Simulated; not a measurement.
# GaAs monolayer: energy less the reference against strain, fitted and tested on a withheld row

System: GaAs monolayer, 1 Ga and 1 As in the cell. From the study “GaAs monolayer: modes against biaxial strain in the plane of the sheet”.

Method: DFT PBEsol, scalar-relativistic, plane waves, PAW; PAW set soft_1. Settings shared by all rows: cutoff 420 eV, 9×9×1 k-mesh. The starting cell was built on a prototype and not taken from a measurement. The PAW files were made for PBE; the program adapts parts of them to the functional of the run, but their partial waves stay those of PBE, an approximation that was not tested in this session. Only the zone centre was solved, so an instability at another wavevector cannot show here.

Energies are extrapolated to zero smearing, and E0 is that at rest; the cell is clamped and the atoms are relaxed.

Computed values, one withheld:

| strain (%) | energy less the reference (meV/atom) |
| --- | --- |
| -3 | 29.53 |
| -2 | 12.92 |
| -1 | 3.17 |
| 0 | 0.00 |
| 1 | 3.07 |
| 2 | 12.00 |
| 3 | ? |
| 4 | 45.78 |
| 5 | 69.72 |

Q: What energy less the reference should the row at strain = 3 % hold? Fit a suitable law to the other rows.

**Law.** Counted from rest, the energy starts with the square of the strain, and a cubic term holds the first anharmonic part. In symbols, E = c2 x² + c3 x³, x in %, with energy less the reference in meV/atom.

**Fit.** Least squares on 7 rows gives c2 = 3.1012 and c3 = -0.061871.

| strain (%) | computed | fit | computed − fit |
| --- | --- | --- | --- |
| -3 | 29.53 | 29.581 | -0.051 |
| -2 | 12.92 | 12.900 | 0.020 |
| -1 | 3.17 | 3.163 | 0.007 |
| 1 | 3.07 | 3.039 | 0.031 |
| 2 | 12.00 | 11.910 | 0.090 |
| 4 | 45.78 | 45.659 | 0.121 |
| 5 | 69.72 | 69.796 | -0.076 |

The cubic term is negative, so stretching costs less than compression of the same size.

**Prediction.** At strain = 3 % the law predicts 26.240 meV/atom. The computed value is 26.39 meV/atom, 0.150 above the prediction. The row lies between fitted rows, so this is an interpolation. The miss is 2.2 times the rms residual of the fit, 0.068.

Measured cost of this study's runs, whether or not they are used above (PBEsol, GaAs, 2 atoms, k-mesh 9×9×1, cutoff 420 eV), all on 4 threads of Arm Neoverse V1, shared host:

| run | runs | wall time |
| --- | --- | --- |
| cell relaxation | 2 | 8.8 to 13 s each |
| DFPT phonons | 9 | 22 to 26 s each |
| relaxation of atoms | 8 | 8.4 to 11 s each |

[Hosts, paths, dates, database ids (printed as entryN), source tags and the programs' standing remarks are cut or masked in the printed files.]
